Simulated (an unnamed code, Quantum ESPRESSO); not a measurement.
# Si3Ag (Fm-3m): zone-centre phonons, part 2 of 3

Which modes does Si3Ag (Fm-3m) have at the zone centre?

Quantum ESPRESSO 7.5; DFT PBE, scalar-relativistic, plane waves, JTH PAW pseudopotentials.

So far. Step 2 (A first look): No gap opens on this mesh, so smearing is kept; the start stands at 9.6 GPa. Step 4 (Ground state): The cell stands at 0.015 GPa, close enough for phonons. The relaxed cell has a = 6.395 Å (conventional setting).

The structure was built from a prototype and need not be the compound's stable phase.

**5. Linear response at Γ**

At q = 0 one unit cell holds all displacements; symmetry groups them into irreducible representations that are solved one by one. With smeared occupations no response to a homogeneous field can be asked.

File ph.in:

```
phonons
 &inputph
    prefix='x',
    outdir='./tmp',
    fildyn='g.dyn',
    tr2_ph=1.0d-18,
    alpha_mix(1)=0.4,
    nmix_ph=8,
 /
0.000000000000 0.000000000000 0.000000000000
```

Started as:

```console
OMP_NUM_THREADS=1 mpirun -n 4 ph.x -nk 4 -in ph.in > ph.out
```

Log:

```text
[banners, grids, parts of the stress and lines that vanish by symmetry left out]
[banner, memory and clock lines left out]
Program PHONON v.7.5

     ./tmp/x.save/

     file Ag.upf: wavefunction(s)  5S 0S 5P 0P 4D 0D renormalized
     file Si.upf: wavefunction(s)  0S 0P renormalized

     IMPORTANT: XC functional enforced from input :
     Exchange-correlation= PBE
                           (   1   4   3   4   0   0   0)
     Any further DFT definition will be discarded
     Please, verify this is what you really want

     G-vector sticks info

     Check: negative core charge=   -0.000009

     negative rho (up, down):  2.228E-02 0.000E+00
     Reading collected, re-writing distributed wavefunctions in ./tmp/

     Number and degeneracy of irreps per q-point
       N         xq(1)         xq(2)         xq(3)   N irreps
       1   0.000000000   0.000000000   0.000000000       4
        3   3   3   3

     Calculation of q =    0.0000000   0.0000000   0.0000000

     phonons

     bravais-lattice index     =            0
     lattice parameter (alat)  =       8.5455  a.u.
     unit-cell volume          =     441.2590 (a.u.)^3
     number of atoms/cell      =            4
     number of atomic types    =            2
     kinetic-energy cut-off    =      40.0000  Ry
     charge density cut-off    =     200.0000  Ry
     convergence threshold     =      1.0E-18
     beta                      =       0.4000
     number of iterations used =            8
     Exchange-correlation= PBE
                           (   1   4   3   4   0   0   0)

     celldm(1)=    8.54547  celldm(2)=    0.00000  celldm(3)=    0.00000
     celldm(4)=    0.00000  celldm(5)=    0.00000  celldm(6)=    0.00000

     crystal axes: (cart. coord. in units of alat)
               a(1) = ( -0.7071  0.0000  0.7071 )
               a(2) = (  0.0000  0.7071  0.7071 )
               a(3) = ( -0.7071  0.7071  0.0000 )

     reciprocal axes: (cart. coord. in units 2 pi/alat)
               b(1) = ( -0.7071 -0.7071  0.7071 )
               b(2) = (  0.7071  0.7071  0.7071 )
               b(3) = ( -0.7071  0.7071 -0.7071 )

     Atoms inside the unit cell:

     Cartesian axes

     site n.  atom      mass           positions (alat units)
        1  Ag    107.8682   tau(    1) = (    0.00000    0.00000    0.00000  )
        2  Si     28.0850   tau(    2) = (   -0.70711    0.70711    0.70711  )
        3  Si     28.0850   tau(    3) = (   -1.06066    1.06066    1.06066  )
        4  Si     28.0850   tau(    4) = (   -0.35355    0.35355    0.35355  )

     Computing dynamical matrix for
                    q = (   0.0000000   0.0000000   0.0000000 )

     49 Sym.Ops. (with q -> -q+G )

     G cutoff =  369.9497  (  20995 G-vectors)     FFT grid: ( 40, 40, 40)
     G cutoff =  295.9597  (  15065 G-vectors)  smooth grid: ( 36, 36, 36)

     number of k points=    29  Marzari-Vanderbilt smearing, width (Ry)=  0.0200
                       cart. coord. in units 2pi/alat
        k(    1) = (   0.0000000   0.0000000   0.0000000), wk =   0.0039062
        k(    2) = (  -0.0883883   0.0883883  -0.0883883), wk =   0.0312500
        k(    3) = (  -0.1767767   0.1767767  -0.1767767), wk =   0.0312500
        [... further k-points left out ...]

     PseudoPot. # 1 for Ag read from file:
     ./pseudo/Ag.upf
     Pseudo is Projector augmented-wave + core cor, Zval = 11.0
     Shape of augmentation charge: BESSEL
     Using radial grid of 1085 points,  6 beta functions with:
                l(1) =   0
                l(2) =   0
                l(3) =   1
                l(4) =   1
                l(5) =   2
                l(6) =   2
     Q(r) pseudized with 0 coefficients

     PseudoPot. # 2 for Si read from file:
     ./pseudo/Si.upf
     Pseudo is Projector augmented-wave + core cor, Zval =  4.0
     Shape of augmentation charge: BESSEL
     Using radial grid of  988 points,  4 beta functions with:
                l(1) =   0
                l(2) =   0
                l(3) =   1
                l(4) =   1
     Q(r) pseudized with 0 coefficients

     Mode symmetry, O_h (m-3m)  point group:

     Atomic displacements:
     There are    4 irreducible representations

     Representation     1      3 modes -  To be done

     Representation     2      3 modes -  To be done

     Representation     3      3 modes -  To be done

     Representation     4      3 modes -  To be done

     Alpha used in Ewald sum =   1.9000

     negative rho (up, down):  2.228E-02 0.000E+00

     Representation #   1 modes #   1   2   3

     Self-consistent Calculation
      iter #   1   av.it.:   4.2
      thresh= 1.000E-02 alpha_mix =  0.400 |ddv_scf|^2 =  5.777E-08
      iter #   2   av.it.:  12.8
      thresh= 2.404E-05 alpha_mix =  0.400 |ddv_scf|^2 =  4.249E-09
      iter #   3   av.it.:  12.4
      thresh= 6.519E-06 alpha_mix =  0.400 |ddv_scf|^2 =  8.558E-10
      iter #   4   av.it.:  12.9
      thresh= 2.925E-06 alpha_mix =  0.400 |ddv_scf|^2 =  2.766E-12
      iter #   5   av.it.:  13.3
      thresh= 1.663E-07 alpha_mix =  0.400 |ddv_scf|^2 =  8.843E-14
      iter #   6   av.it.:  13.1
      thresh= 2.974E-08 alpha_mix =  0.400 |ddv_scf|^2 =  3.391E-15
      iter #   7   av.it.:  13.3
      thresh= 5.823E-09 alpha_mix =  0.400 |ddv_scf|^2 =  2.234E-17
      iter #   8   av.it.:  13.2
      thresh= 4.727E-10 alpha_mix =  0.400 |ddv_scf|^2 =  2.671E-18
      iter #   9   av.it.:  13.3
      thresh= 1.634E-10 alpha_mix =  0.400 |ddv_scf|^2 =  6.193E-20

     End of self-consistent calculation

     Convergence has been achieved

     Representation #   2 modes #   4   5   6

     Self-consistent Calculation
      iter #   1   av.it.:   3.9
      thresh= 1.000E-02 alpha_mix =  0.400 |ddv_scf|^2 =  1.643E-08
      iter #   2   av.it.:  12.6
      thresh= 1.282E-05 alpha_mix =  0.400 |ddv_scf|^2 =  3.450E-09
      iter #   3   av.it.:  12.6
      thresh= 5.873E-06 alpha_mix =  0.400 |ddv_scf|^2 =  3.910E-10
      iter #   4   av.it.:  12.6
      thresh= 1.977E-06 alpha_mix =  0.400 |ddv_scf|^2 =  3.536E-12
      iter #   5   av.it.:  12.8
      thresh= 1.880E-07 alpha_mix =  0.400 |ddv_scf|^2 =  3.758E-13
[...]
End of self-consistent calculation

     Convergence has been achieved

     Representation #   3 modes #   7   8   9

     Self-consistent Calculation
[...]
End of self-consistent calculation

     Convergence has been achieved

     Representation #   4 modes #  10  11  12

     Self-consistent Calculation
[...]
iter #   4   av.it.:  12.7
      thresh= 4.134E-06 alpha_mix =  0.400 |ddv_scf|^2 =  1.087E-10
      iter #   5   av.it.:  13.0
      thresh= 1.043E-06 alpha_mix =  0.400 |ddv_scf|^2 =  5.714E-12
      iter #   6   av.it.:  12.8
      thresh= 2.390E-07 alpha_mix =  0.400 |ddv_scf|^2 =  7.292E-14
      iter #   7   av.it.:  12.5
      thresh= 2.700E-08 alpha_mix =  0.400 |ddv_scf|^2 =  1.226E-14
      iter #   8   av.it.:  13.3
      thresh= 1.107E-08 alpha_mix =  0.400 |ddv_scf|^2 =  9.283E-17
      iter #   9   av.it.:  12.2
      thresh= 9.635E-10 alpha_mix =  0.400 |ddv_scf|^2 =  1.093E-18
      iter #  10   av.it.:  12.6
      thresh= 1.045E-10 alpha_mix =  0.400 |ddv_scf|^2 =  2.313E-20

     End of self-consistent calculation

     Convergence has been achieved

     Number of q in the star =    1
     List of q in the star:
          1   0.000000000   0.000000000   0.000000000

     Diagonalizing the dynamical matrix

     q = (    0.000000000   0.000000000   0.000000000 )

 **************************************************************************
     freq (    1) =       0.302650 [THz] =      10.095330 [cm-1]
     freq (    2) =       0.302650 [THz] =      10.095330 [cm-1]
     freq (    3) =       0.302650 [THz] =      10.095330 [cm-1]
     freq (    4) =       1.770132 [THz] =      59.045235 [cm-1]
     freq (    5) =       1.770132 [THz] =      59.045235 [cm-1]
     freq (    6) =       1.770132 [THz] =      59.045235 [cm-1]
     freq (    7) =       3.195496 [THz] =     106.590257 [cm-1]
     freq (    8) =       3.195496 [THz] =     106.590257 [cm-1]
     freq (    9) =       3.195496 [THz] =     106.590257 [cm-1]
     freq (   10) =       4.436782 [THz] =     147.995106 [cm-1]
     freq (   11) =       4.436782 [THz] =     147.995106 [cm-1]
     freq (   12) =       4.436782 [THz] =     147.995106 [cm-1]
 **************************************************************************

     Mode symmetry, O_h (m-3m)  point group:

     freq (   1-   3) =         10.1  [cm-1]   --> T_1u G_15  G_4- I
     freq (   4-   6) =         59.0  [cm-1]   --> T_1u G_15  G_4- I
     freq (   7-   9) =        106.6  [cm-1]   --> T_2g G_25' G_5+ R
     freq (  10-  12) =        148.0  [cm-1]   --> T_1u G_15  G_4- I
```

Read from the output:

| Quantity | Value |
| --- | --- |
| largest acoustic frequency at the zone centre before the sum rule | 10.1 cm⁻¹ |
| highest optical zone-centre mode (no LO-TO term) | 148 cm⁻¹ |
| lowest optical zone-centre mode | 59.05 cm⁻¹ |

The acoustic modes at Γ come out as far as 10.1 cm⁻¹ from zero, where they should vanish, a sizeable error of basis and grid.

**6. Modes with the sum rule**

A rigid shift of the crystal must cost nothing, but grids and finite bases break this; the acoustic sum rule is imposed before the matrix is diagonalised again.

File dynmat.in:

```
 &input
    fildyn='g.dyn',
    asr='simple',
    fileig='dynmat.eig',
 /
```

Started as:

```console
dynmat.x -in dynmat.in > dynmat.out
```

Log:

```text
[banner, memory and clock lines left out]
Program DYNMAT v.7.5

     Reading Dynamical Matrix from file g.dyn
     ...Force constants read
     ...epsilon and Z* not read (not found on file)
     A direction for q was not specified:TO-LO splitting will be absent

     Polarizability (A^3 units)
     multiply by 1.000000 for Clausius-Mossotti correction
         0.000000    0.000000    0.000000
         0.000000    0.000000    0.000000
         0.000000    0.000000    0.000000

     IR activities are in (D/A)^2/amu units

# mode   [cm-1]    [THz]      IR
    1     -0.00   -0.0000    0.0000
    2      0.00    0.0000    0.0000
    3      0.00    0.0000    0.0000
    4     56.77    1.7021    0.0000
    5     56.77    1.7021    0.0000
    6     56.77    1.7021    0.0000
    7    105.57    3.1648    0.0000
    8    105.57    3.1648    0.0000
    9    105.57    3.1648    0.0000
   10    147.55    4.4236    0.0000
   11    147.55    4.4236    0.0000
   12    147.55    4.4236    0.0000

[end of the log left out, with the tail of the file of modes that dynmat.x writes under the same name]
```

Numbers from this step:

| Quantity | Value |
| --- | --- |
| highest optical zone-centre mode (no LO-TO term) | 147.6 cm⁻¹ |
| lowest optical zone-centre mode | 56.77 cm⁻¹ |

Unit eigenvectors of the mass-weighted matrix after the sum rule; no LO-TO term. Modes at Γ, with each element's share of the kinetic energy:

```
mode  frequency (cm⁻¹)  symmetry  Ag %  Si %
   1               0.0  acoustic    56    44
   2               0.0  acoustic    56    44
   3               0.0  acoustic    56    44
   4              56.8       T1u     0   100
   5              56.8       T1u     0   100
   6              56.8       T1u     0   100
   7             105.6       T2g     0   100
   8             105.6       T2g     0   100
   9             105.6       T2g     0   100
  10             147.6       T1u    44    56
  11             147.6       T1u    44    56
  12             147.6       T1u    44    56
```

Displacements in mode 6 (56.8 cm⁻¹), the largest set to 1:
```
Ag1  0.00  0.00 -0.03
Si2 -0.04 -0.03  1.00
Si3  0.02  0.01 -0.44
Si4  0.02  0.01 -0.44
```

Displacements in mode 11 (147.6 cm⁻¹), the largest set to 1:
```
Ag1  0.00  0.00  0.73
Si2  0.00  0.00 -0.79
Si3  0.00  0.00 -1.00
Si4  0.00  0.00 -1.00
```

The rule also moves an optical mode by 2.3 cm⁻¹.

**7. Sum rules set otherwise: a sum rule for molecules or wires on a crystal**

This rule also removes rotations, which suits molecules and not a crystal; it is tried to see the harm.

File dynmat.in:

```
 &input
    fildyn='g.dyn',
    asr='zero-dim',
    fileig='dynmat.eig',
 /
```

Started as:

```console
dynmat.x -in dynmat.in > dynmat.out
```

Log:

```text
[banner, memory and clock lines left out]
Program DYNMAT v.7.5

     Reading Dynamical Matrix from file g.dyn
     ...Force constants read
     ...epsilon and Z* not read (not found on file)
     Acoustic Sum Rule: || Z*(ASR) - Z*(orig)|| =    0.000000E+00
     Acoustic Sum Rule: ||dyn(ASR) - dyn(orig)||=    1.280063E-01
     A direction for q was not specified:TO-LO splitting will be absent

     Polarizability (A^3 units)
     multiply by 1.000000 for Clausius-Mossotti correction
         0.000000    0.000000    0.000000
         0.000000    0.000000    0.000000
         0.000000    0.000000    0.000000

     IR activities are in (D/A)^2/amu units

# mode   [cm-1]    [THz]      IR
    1     -0.00   -0.0000    0.0000
    2     -0.00   -0.0000    0.0000
    3     -0.00   -0.0000    0.0000
    4      0.00    0.0000    0.0000
    5      0.00    0.0000    0.0000
    6     59.02    1.7694    0.0000
    7     59.28    1.7771    0.0000
    8     59.28    1.7771    0.0000
    9    106.59    3.1955    0.0000
   10    143.33    4.2971    0.0000
   11    143.33    4.2971    0.0000
   12    147.63    4.4258    0.0000

[end of the log left out, with the tail of the file of modes that dynmat.x writes under the same name]
```

The program raised no error, yet the settings are not those of a careful run.

The fault: a sum rule for molecules or wires on a crystal; 2 optical modes are projected out to zero frequency, as if they were rotations.

For a crystal the rule has to be 'simple' or 'crystal'.

Zone-centre frequencies as printed; negative means imaginary. Modes:

```csv
mode,frequency (cm⁻¹)
1,0
2,0
3,0
4,0
5,0
6,59.02
7,59.28
8,59.28
9,106.6
10,143.3
11,143.3
12,147.6
```

**8. Sum rules set otherwise (asr crystal)**

The rule can be imposed in more than one way; the choices should agree where the raw error is small.

File dynmat.in:

```
 &input
    fildyn='g.dyn',
    asr='crystal',
    fileig='dynmat.eig',
 /
```

Started as:

```console
dynmat.x -in dynmat.in > dynmat.out
```

Log:

```text
[banner, memory and clock lines left out]
Program DYNMAT v.7.5

     Reading Dynamical Matrix from file g.dyn
     ...Force constants read
     ...epsilon and Z* not read (not found on file)
     Acoustic Sum Rule: || Z*(ASR) - Z*(orig)|| =    0.000000E+00
     Acoustic Sum Rule: ||dyn(ASR) - dyn(orig)||=    8.708735E-04
     A direction for q was not specified:TO-LO splitting will be absent

     Polarizability (A^3 units)
     multiply by 1.000000 for Clausius-Mossotti correction
         0.000000    0.000000    0.000000
         0.000000    0.000000    0.000000
         0.000000    0.000000    0.000000

     IR activities are in (D/A)^2/amu units

# mode   [cm-1]    [THz]      IR
    1     -0.00   -0.0000    0.0000
    2     -0.00   -0.0000    0.0000
    3      0.00    0.0000    0.0000
    4     59.02    1.7694    0.0000
    5     59.02    1.7694    0.0000
    6     59.02    1.7694    0.0000
    7    106.59    3.1955    0.0000
    8    106.59    3.1955    0.0000
    9    106.59    3.1955    0.0000
   10    147.63    4.4258    0.0000
   11    147.63    4.4258    0.0000
   12    147.63    4.4258    0.0000

[end of the log left out, with the tail of the file of modes that dynmat.x writes under the same name]
```

Read from the output:

```
lowest optical zone-centre mode : 59.02 cm⁻¹
```

Zone-centre frequencies as printed; negative means imaginary. Modes:

```csv
mode,frequency (cm⁻¹)
1,0
2,0
3,0
4,59.02
5,59.02
6,59.02
7,106.6
8,106.6
9,106.6
10,147.6
11,147.6
12,147.6
```

Against the first rule no mode moves by more than 2.3 cm⁻¹.

(Part 2 of 3 ends here.)

[Host names and launcher messages were left out of these logs when they were recorded.]

[Logs are printed without paths, hosts, clocks, repeated set-up lines and the standing remarks that a program may print on its own settings, such as how far it seeks lower states.]

[Hosts, paths, dates, database ids (printed as entryN), source tags and the programs' standing remarks are cut or masked in the printed files.]
